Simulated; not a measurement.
**1T-SnSTe bilayer (AB) in a perpendicular field**

Wanted: the out-of-plane response of the 1T-SnSTe bilayer (AB). A positive field points along +c.

Method: plane-wave DFT, LDA, built-in PAW, in the first sound run; inputs show where later runs differ.

### Step 1. Set-up

The cell holds 6 atoms: 2 Te, 2 Sn and 2 S. Its edges and angles: a = 3.742 Å, b = 3.742 Å, c = 47.011 Å, α = 90.0°, β = 90.0°, γ = 120.0°. Regions: layer 1: 1T-SnSTe, 3 atoms (1 Te, 1 Sn and 1 S); layer 2: 1T-SnSTe, 3 atoms (1 Te, 1 Sn and 1 S). Vacuum lies along c.

### Step 2. Relaxation

The starting cell is a guess, so the in-plane lattice and the atoms are relaxed first, with the slab cut off from its images along the normal.

input.yaml

```yaml
crystal:
  lattice:
    - [3.7422765, 0.0, 0.0]
    - [-1.87113825, 3.240906517, 0.0]
    - [0.0, 0.0, 47.0110456967]
  atoms:
    - { symbol: Te, position: [0.6666666667, 0.3333333333, 0.4147961338] }
    - { symbol: Sn, position: [0.0, 0.0, 0.447471341] }
    - { symbol: S, position: [0.3333333333, 0.6666666667, 0.4664972354] }
    - { symbol: Te, position: [0.0, 0.0, 0.5335027646] }
    - { symbol: Sn, position: [0.3333333333, 0.6666666667, 0.5661779718] }
    - { symbol: S, position: [0.6666666667, 0.3333333333, 0.5852038662] }
  periodic: [true, true, false]
kpoints:
  mp_grid: { grid: [12, 12, 1] }
hamiltonian:
  xc: lda
scf:
  occupations: { method: fermi_dirac, width: 0.05 }
  convergence: { dr2_threshold: 1.0e-09 }
relax:
  f_tol: 0.004
  max_steps: 90
  cell: {}
output:
  write_potential: true
  write_density: true
  volumetric_format: npy
```

Launch:

```
$ dft run input.yaml --threads 4 --pin off --max-ram 6144MiB --backend cpu --events-out ev --progress --plain --runs-dir out
```

Numbers of over 12 decimals in the logs are rounded to 6 here.

What it wrote:

```text
Warning: relax.cell: scf.convergence.dr2_threshold = 1e-9 eV is looser than the 1.84958116545e-10 eV advised for a relaxation that steers and ends on the stress (1e-10 eV for each atom of the cell: 6, times the square of relax.cell.stress_2d_tol = 0.05 N/m over 18.0 Å (the atoms' height at the walk's start and 5 Å past either face), 2.776e-2 GPa, over a crystal's default 0.05). What an SCF threshold leaves in a stress goes as its square root, and in the free energy as the threshold itself, and one threshold admits the most on a small cell: [figures from the program's tests cut] Set scf.convergence.dr2_threshold to 1.84958116545e-10 eV or tighter. [rest of the remark cut]
Engine: dft, aarch64-unknown-linux-gnu
Pseudopotentials: kind: paw
Pseudopotential: Te, paw, valence charge 16, recommended cutoff 420 eV (normal), Te.paw
Pseudopotential: Sn, paw, valence charge 14, recommended cutoff 420 eV (normal), Sn.paw
Pseudopotential: S, paw, valence charge 6, recommended cutoff 420 eV (normal), S.paw
Functional definition: SPW92
  exchange = slater_x
  correlation = pw_c
Crystal: 6 atoms, lattice volume = 570.167 Å³
Basis set: ecut = 420 eV, 11197 PW (Γ)
Bands: 44, of which v1, the nominal top of the filled ones, is band 36 counted from 1 (35 counted from 0)
Symmetry: 6 space group operations
Space group: P3m1 (ITA 156), of the structure as read, at distance tolerance 8.3e-5 Å
k-points: 19 of 144 (time reversal used)
Non-local potential: Te, projectors of the file, l = 0: 2, l = 1: 2, l = 2: 2, l = 3: 2
Non-local potential: Sn, projectors of the file, l = 0: 2, l = 1: 2, l = 2: 2, l = 3: 2
Non-local potential: S, projectors of the file, l = 0: 2, l = 1: 2, l = 2: 2
PAW form: soft (Blöchl's): semilocal exchange-correlation on the pseudo side does not see the compensation charge
PAW frozen core: Te, regenerated for the run's functional, and the local potential with it (the file was generated under x = pbe(κ = 0.804, μ = 0.219515), c = pbe(β = 0.066725))
PAW frozen core: Sn, regenerated for the run's functional, and the local potential with it (the file was generated under x = pbe(κ = 0.804, μ = 0.219515), c = pbe(β = 0.066725))
PAW frozen core: S, regenerated for the run's functional, and the local potential with it (the file was generated under x = pbe(κ = 0.804, μ = 0.219515), c = pbe(β = 0.066725))
PAW one-centre angular grid: Te, 590 points (default); XC on 64 Gauss nodes
PAW one-centre angular grid: Sn, 590 points (default); XC on 64 Gauss nodes
PAW one-centre angular grid: S, 110 points (default); XC on 64 Gauss nodes
Initial density: superposition of atomic densities (neutral atoms: chi_scale 0, normalization atom), corrected by the library's trained network
Initial wavefunctions: pseudopotential atomic-orbital guess
Functional: x = slater, c = lda
SCF iter   1: F=—  HF=-27149.026120 eV  |F-HF|=—  |Δ(HF+E_count)|=         —  Δρ=3.58e-3  dr2=9.55e-2  ethr=1.77e-3  ⟨swp⟩=19.2  Hψ=6649  notcnv=0  defer=8
preconditioner: auto → Resta (q_TF=auto, 1.932 Å⁻¹)  ε∞=1.5  [insulator: Δε(μ)=0.507 eV  Ē_g=16.161 eV  σ=0.050 eV  W_gap=0.98  n_scr=28 (ndim 8)  ℏωp=11.2 eV  f_vac=0.746  D(μ)=0.02/eV (n_scr^D=0)  ε∞_Penn≈1.5  vacuum switching on, ρ_ref=1.9e-2 e/Å³]
SCF iter   2: F=—  HF=-27149.008785 eV  |F-HF|=—  |Δ(HF+E_count)|=   1.73e-2  Δρ=1.58e-3  dr2=8.49e-2  ethr=1.33e-4  ⟨swp⟩=4.8  Hψ=2314  notcnv=0  defer=37
SCF iter   3: F=—  HF=-27149.006575 eV  |F-HF|=—  |Δ(HF+E_count)|=   2.21e-3  Δρ=1.24e-3  dr2=7.54e-2  ethr=1.18e-4  ⟨swp⟩=4.8  Hψ=1544  notcnv=0  defer=37
SCF iter   4: F=—  HF=-27148.998889 eV  |F-HF|=—  |Δ(HF+E_count)|=   7.69e-3  Δρ=6.14e-4  dr2=7.36e-3  ethr=1.05e-4  ⟨swp⟩=3.7  Hψ=1143  notcnv=0  defer=37
SCF iter   5: F=—  HF=-27148.998605 eV  |F-HF|=—  |Δ(HF+E_count)|=   2.84e-4  Δρ=3.28e-4  dr2=5.39e-3  ethr=1.02e-5  ⟨swp⟩=3.3  Hψ=1583  notcnv=0  defer=37
SCF iter   6: F=—  HF=-27148.998180 eV  |F-HF|=—  |Δ(HF+E_count)|=   4.25e-4  Δρ=1.44e-4  dr2=2.06e-4  ethr=7.49e-6  ⟨swp⟩=2.2  Hψ=981  notcnv=0  defer=37
SCF iter   7: F=—  HF=-27148.998177 eV  |F-HF|=—  |Δ(HF+E_count)|=   2.37e-6  Δρ=4.19e-5  dr2=1.66e-5  ethr=2.86e-7  ⟨swp⟩=3.7  Hψ=1836  notcnv=0  defer=37
SCF iter   8: F=—  HF=-27148.998173 eV  |F-HF|=—  |Δ(HF+E_count)|=   3.97e-6  Δρ=1.10e-5  dr2=6.28e-7  ethr=2.31e-8  ⟨swp⟩=3.3  Hψ=1709  notcnv=0  defer=37
SCF iter   9: F=—  HF=-27148.998230 eV  |F-HF|=—  |Δ(HF+E_count)|=   5.70e-5  Δρ=4.05e-6  dr2=2.01e-7  ethr=8.72e-10  ⟨swp⟩=3.5  Hψ=1977  notcnv=0  defer=37
SCF iter  10: F=—  HF=-27148.998230 eV  |F-HF|=—  |Δ(HF+E_count)|=   2.90e-8  Δρ=1.39e-6  dr2=1.80e-8  ethr=2.79e-10  ⟨swp⟩=3.0  Hψ=1517  notcnv=0  defer=37
SCF iter  11: F=—  HF=-27148.998230 eV  |F-HF|=—  |Δ(HF+E_count)|=  6.22e-10  Δρ=4.62e-7  dr2=1.21e-9  ethr=2.49e-11  ⟨swp⟩=2.9  Hψ=1582  notcnv=0  defer=37
SCF iter  12: F=—  HF=-27148.998230 eV  |F-HF|=—  |Δ(HF+E_count)|=  3.06e-10  Δρ=1.69e-7  dr2=1.15e-9  ethr=1.39e-12  ⟨swp⟩=12.7  Hψ=6567  notcnv=0
SCF iter  13: F=-27148.998230 eV  HF=-27148.998230 eV  |F-HF|=2.33e-10  |Δ(HF+E_count)|=  1.89e-10  Δρ=9.41e-8  dr2=3.88e-10  ethr=1.39e-12  ⟨swp⟩=8.9  Hψ=5667  notcnv=0
SCF 1 converged in 13 iterations: F = -27148.998230 eV  dr2 = 3.88e-10
  greatest PAW one-centre occupation: 1.000 electrons in one spin orbital (limit 2), on the Te atom at site 3 (counted from 0), in its partial waves of l = 2
relax step   1: F+E_penalty+E_count = -27148.99823036 eV  Δ(F+E_penalty+E_count) = +0.000e0 eV  max|allowed force component| = 4.991e0 eV/Å  Δτ_max = 0.0000 Å  P = +36.294 N/m  Ω = 570.167 Å³  fix = [c, alpha, beta]  reactions: c +0.000 N/m  (13 SCF iters, accepted)
Crystal: 6 atoms, lattice volume = 587.868 Å³
Basis set: ecut = 420 eV, 11497 PW (Γ)
Initial density: handed on by an earlier stage of this run
Initial wavefunctions: those handed on with the density
iter 1 solved again at ethr=4.95e-4 eV; its pass at ethr=3.10e-3 eV (dr2=3.56e-1 eV) is discarded
SCF iter   1: F=—  HF=-27152.071236 eV  |F-HF|=—  |Δ(HF+E_count)|=         —  Δρ=5.40e-3  dr2=3.50e-1  ethr=4.95e-4  ⟨swp⟩=4.2  Hψ=5958  notcnv=0
preconditioner: auto → LDOS  [metal: Δε(μ)=0.047 eV  Ē_g=9.441 eV  σ=0.050 eV  W_gap=0.23  n_scr=46 (ndim 8)  ℏωp=8.7 eV  f_vac=0.739  D(μ)=2.39/eV (n_scr^D=12)  β→1.0]
SCF iter   2: F=—  HF=-27152.067702 eV  |F-HF|=—  |Δ(HF+E_count)|=   3.53e-3  Δρ=3.72e-3  dr2=1.96e-1  ethr=4.87e-4  ⟨swp⟩=5.4  Hψ=2021  notcnv=0  defer=7
SCF iter   3: F=—  HF=-27152.008790 eV  |F-HF|=—  |Δ(HF+E_count)|=   5.89e-2  Δρ=7.37e-4  dr2=6.89e-3  ethr=2.72e-4  ⟨swp⟩=4.4  Hψ=1885  notcnv=0  defer=14
[...]
SCF iter   8: F=—  HF=-27153.073431 eV  |F-HF|=—  |Δ(HF+E_count)|=   1.33e-7  Δρ=1.00e-6  dr2=6.53e-9  ethr=2.21e-10  ⟨swp⟩=3.8  Hψ=1879  notcnv=0  defer=24
SCF iter   9: F=-27153.073431 eV  HF=-27153.073431 eV  |F-HF|=3.82e-10  |Δ(HF+E_count)|=   5.86e-9  Δρ=3.03e-7  dr2=5.15e-10  ethr=1.39e-12  ⟨swp⟩=12.8  Hψ=6789  notcnv=0
SCF 3 converged in 9 iterations: F = -27153.073431 eV  dr2 = 5.15e-10
relax step   3: F+E_penalty+E_count = -27153.07343147 eV  Δ(F+E_penalty+E_count) = -1.065e0 eV  max|allowed force component| = 1.028e0 eV/Å  Δτ_max = 0.1942 Å  P = +4.429 N/m  Ω = 587.340 Å³  energy of the carried Pulay correction = -2.183e-3 eV  fix = [c, alpha, beta]  reactions: c +0.000 N/m  (9 SCF iters, accepted)
[...]
relax step   4: F+E_penalty+E_count = -27153.27851579 eV  Δ(F+E_penalty+E_count) = -2.051e-1 eV  max|allowed force component| = 2.739e-1 eV/Å  Δτ_max = 0.1945 Å  P = +1.405 N/m  Ω = 585.957 Å³  energy of the carried Pulay correction = -2.010e-3 eV  fix = [c, alpha, beta]  reactions: c +0.000 N/m  (9 SCF iters, accepted)
[...]
relax step   5: F+E_penalty+E_count = -27153.31670079 eV  Δ(F+E_penalty+E_count) = -3.819e-2 eV  max|allowed force component| = 9.279e-2 eV/Å  Δτ_max = 0.1566 Å  P = +0.106 N/m  Ω = 585.819 Å³  energy of the carried Pulay correction = -1.992e-3 eV  fix = [c, alpha, beta]  reactions: c +0.000 N/m  (9 SCF iters, accepted)
[...]
relax step   6: F+E_penalty+E_count = -27153.31748130 eV  Δ(F+E_penalty+E_count) = -7.805e-4 eV  max|allowed force component| = 3.398e-2 eV/Å  Δτ_max = 0.0131 Å  P = -0.015 N/m  Ω = 586.065 Å³  energy of the carried Pulay correction = -2.023e-3 eV  fix = [c, alpha, beta]  reactions: c -0.000 N/m  (8 SCF iters, accepted)
[...]
relax step   7: F+E_penalty+E_count = -27153.31767388 eV  Δ(F+E_penalty+E_count) = -1.926e-4 eV  max|allowed force component| = 9.874e-3 eV/Å  Δτ_max = 0.0101 Å  P = -0.040 N/m  Ω = 586.310 Å³  energy of the carried Pulay correction = -2.054e-3 eV  fix = [c, alpha, beta]  reactions: c -0.000 N/m  (7 SCF iters, accepted)
[...]
relax step   8: F+E_penalty+E_count = -27153.31771111 eV  Δ(F+E_penalty+E_count) = -3.723e-5 eV  max|allowed force component| = 2.818e-3 eV/Å  Δτ_max = 0.0037 Å  P = -0.011 N/m  Ω = 586.232 Å³  energy of the carried Pulay correction = -2.044e-3 eV  fix = [c, alpha, beta]  reactions: c -0.000 N/m  (6 SCF iters, accepted)
Initial wavefunctions: pseudopotential atomic-orbital guess (no wavefunctions were taken with the density)
iter 1 solved again at ethr=9.53e-7 eV; its pass at ethr=3.10e-3 eV (dr2=6.86e-4 eV) is discarded
SCF iter   1: F=—  HF=-27153.317225 eV  |F-HF|=—  |Δ(HF+E_count)|=         —  Δρ=8.23e-5  dr2=1.12e-6  ethr=9.53e-7  ⟨swp⟩=4.8  Hψ=8819  notcnv=0
eigensolver tolerance schedule: the retry pair's looser diagonalisation over-reported the residual by 612.96 of it (diagonalisation noise at 0.23 of the residual, at the tolerance the schedule requests for it); recorded, not acted on — ethr = c·dr2/N_el stays at c = 1.0e-1
SCF iter   2: F=—  HF=-27153.318940 eV  |F-HF|=—  |Δ(HF+E_count)|=   1.72e-3  Δρ=5.67e-6  dr2=2.52e-7  ethr=1.55e-9  ⟨swp⟩=4.5  Hψ=2367  notcnv=0
SCF iter   3: F=—  HF=-27153.318931 eV  |F-HF|=—  |Δ(HF+E_count)|=   9.36e-6  Δρ=2.43e-6  dr2=2.58e-8  ethr=3.49e-10  ⟨swp⟩=2.9  Hψ=1735  notcnv=0
SCF iter   4: F=—  HF=-27153.318940 eV  |F-HF|=—  |Δ(HF+E_count)|=   8.63e-6  Δρ=4.60e-7  dr2=1.32e-9  ethr=3.59e-11  ⟨swp⟩=3.1  Hψ=1884  notcnv=0
SCF iter   5: F=-27153.318940 eV  HF=-27153.318940 eV  |F-HF|=1.32e-8  |Δ(HF+E_count)|=   6.30e-7  Δρ=1.42e-7  dr2=3.05e-10  ethr=1.39e-12  ⟨swp⟩=17.6  Hψ=7254  notcnv=0
SCF 9 converged in 5 iterations: F = -27153.318940 eV  dr2 = 3.05e-10
relax step   9: F+E_penalty+E_count = -27153.31894028 eV  Δ(F+E_penalty+E_count) = -1.229e-3 eV  max|allowed force component| = 3.208e-3 eV/Å  Δτ_max = 0.0000 Å  P = -0.050 N/m  Ω = 586.232 Å³  fix = [c, alpha, beta]  reactions: c -0.000 N/m  stress off target by 4.97e-2 N/m on what of the cell is left free  SCF on the basis re-selected at this cell (its energy is not comparable with the rows above)  (5 SCF iters)
basis re-selected at this cell: Δ(F+E_penalty+E_count) = -1.229e-3 eV, ΔP = -0.039 N/m vs the last step (what re-selecting the basis moved, of the pressure what is left beyond the Pulay correction that the steps carried, after the strain that the cell walked since its last selection, with what the two solves' SCF thresholds leave and, on support functions, any second-order correction that the steps lacked; it is no m [...]
WARN: The output density's exchange-correlation potential varies sharply where the density is thin. Do not read a vacuum level from v_tot or v_xc, or from such a field of the output density. On a cell that repeats whose density bears no net charge and no dipole along the vacuum's axis use v_es (v_loc + v_h of the components); under efield.dipole_correction with no amplitude use v_es + v_field, which holds any externa [...]
SCF converged after 5 iterations
Free energy (F): -27153.318940 eV
Harris-Foulkes:  -27153.318940 eV  (|F-HF|=1.32e-8)
Internal energy: -27153.297774 eV  (E = F + TS)
E sigma→0 (E₀):  -27153.308357 eV
Entropy (-TS):   -0.021166 eV (-3.528 meV/atom)
Fermi energy:    -5.328990 eV
--- Per-component energies (eV) ---
  E_band       = -1725.590140
  E_kinetic    = 954.894555
  E_local      = -301544.861579  (includes V_loc(G=0)·N_el)
  E_nonlocal   = -603.645557
  E_hartree    = 150772.687478
  E_xc         = -1196.329230
  E_vxc        = -580.521048  (∫ρ·V_xc dr)
  E_paw        = -18154.160039  (= ΣΔE_a)
  E_vpaw       = -1496.827426  (= ΣTr[D̂ρ^β])
  E_aug_tail   = -0.000387  (compensation charges beyond the density's cutoff)
  E_ewald      = 142615.603471
  E_core_change = 2.513514  (= ΣΔE_core)
  E_smearing   = -0.021166  (= −TS)
  E_closure    = -0.000000  (closes the sum)
  Σ components = -27153.318940   (vs F -27153.318940, Δ=0.00e0)
--- Forces (eV/Å), atoms counted from 1 ---
  atom   1  Te     0.00000000     0.00000000     0.00124592
  atom   2  Sn    -0.00000000     0.00000000     0.00148931
  atom   3  S     -0.00000000    -0.00000000    -0.00323261
  atom   4  Te     0.00000000     0.00000000     0.00034781
  atom   5  Sn    -0.00000000     0.00000000     0.00205181
  atom   6  S     -0.00000000    -0.00000000    -0.00204784
  max |Σ_I F_I| component: 1.46e-4 eV/Å
--- 2D stress c σ (N/m, compression-positive) ---
       -0.049692      -0.000000       0.000000
       -0.000000      -0.049692       0.000000
        0.000000       0.000000      -0.000000
  P = ½ c Tr σ = -0.0497 N/m
--- Band table (eV; the first three rows and the last of 19) ---
  k-point 0: bands = [... 32 lower, -5.0450, -4.9951, -4.9951, -4.9569, -4.9569, -4.1690, -2.3884, -1.9814, ... 4 higher]
  k-point 1: bands = [... 32 lower, -5.7305, -5.5499, -5.1119, -5.0383, -4.5610, -3.9679, -2.1463, -2.0130, ... 4 higher]
  k-point 2: bands = [... 32 lower, -6.8199, -6.2859, -5.3875, -5.2399, -4.1578, -3.9917, -2.4344, -2.0484, ... 4 higher]
  k-point 18: bands = [... 32 lower, -7.5047, -7.3946, -6.8662, -6.7947, -4.7255, -4.5942, -1.9147, -1.7268, ... 4 higher]
  the weakly bound empty levels are not read free of the cell's end (no_gap_told)
--- Relaxed structure (8 steps of the walk, 8 accepted, 1 SCFs on fresh bases) ---
  F+E_penalty+E_count = -27153.31894028 eV   max|allowed force component| = 3.208e-3 eV/Å   (the final SCF, on the basis selected at the relaxed cell)
  cell:  # Å, volume = 586.2315 Å³
    - [3.794629, 0.0, 0]
    - [-1.897314, 3.286245, 0]
    - [0, 0, 47.0110456967]
  atoms:
    - { symbol: Te, position: [0.666667, 0.333333, 0.399936] }
    - { symbol: Sn, position: [-6.8910963162347786e-18, 0, 0.440060] }
    - { symbol: S, position: [0.333333, 0.666667, 0.470628] }
    - { symbol: Te, position: [-2.6069776619851442e-18, 0, 0.530699] }
    - { symbol: Sn, position: [0.333333, 0.666667, 0.571164] }
    - { symbol: S, position: [0.666667, 0.333333, 0.601162] }
```

Wall time 2.1 min (4 threads of Arm Neoverse V1, shared host); peak memory 1 GiB.

Step by step:

```tsv
step	energy less that of the first step (eV)	largest force component (eV/Å)	volume (Å³)
1	0.0000	4.9914	570.17
2	-3.0100	2.9461	587.87
3	-4.0752	1.0280	587.34
4	-4.2803	0.2739	585.96
5	-4.3185	0.0928	585.82
6	-4.3193	0.0340	586.07
7	-4.3194	0.0099	586.31
8	-4.3195	0.0028	586.23
9*	-4.3207	0.0032	586.23
```

Relaxation steps marked * repeat the geometry before them on a plane-wave basis chosen anew for their cell, so energy and pressure can jump there.

The run keeps the 6 symmetry operations that it works with, so distortions that break them were not tested.

```tsv
cell as run	before	after	change
a (Å)	3.742	3.795	+1.4 %
b (Å)	3.742	3.795	+1.4 %
```

The atoms that moved most (Å, along periodic axes as changes of fractional coordinates times the final cell, across vacuum about the mean position):

```tsv
atom	dx	dy	dz	length
S6	0.000	0.000	0.750	0.750
Te1	0.000	0.000	-0.699	0.699
Sn2	0.000	0.000	-0.348	0.348
Sn5	0.000	0.000	0.234	0.234
S3	0.000	0.000	0.194	0.194
Te4	0.000	0.000	-0.132	0.132
```

The relaxed structure:

```xyz
6
Lattice="3.7946 0.0000 0.0000 -1.8973 3.2862 0.0000 0.0000 0.0000 47.0110" Properties=species:S:1:pos:R:3
Te    1.8973    1.0954   18.8014
Sn    0.0000    0.0000   20.6877
S     0.0000    2.1908   22.1247
Te    0.0000    0.0000   24.9487
Sn    0.0000    2.1908   26.8510
S     1.8973    1.0954   28.2613
```

Numbers from this step:

| Quantity | Value |
| --- | --- |
| energy at zero smearing | -27153.3084 eV |

The lattice constant a goes from 3.742 to 3.795 Å.

[end of part 1 of 4]

[Logs are printed without paths, hosts, clocks, repeated set-up lines and the standing remarks that a program may print on its own settings, such as how far it seeks lower states.]

[Hosts, paths, dates, database ids (printed as entryN), source tags and the programs' standing remarks are cut or masked in the printed files.]

[Maps of the electrostatic potential energy from the program leave out the sawtooth potential of an applied field or a dipole correction, so their vacuum need not be flat; planar profiles and work functions include it.]
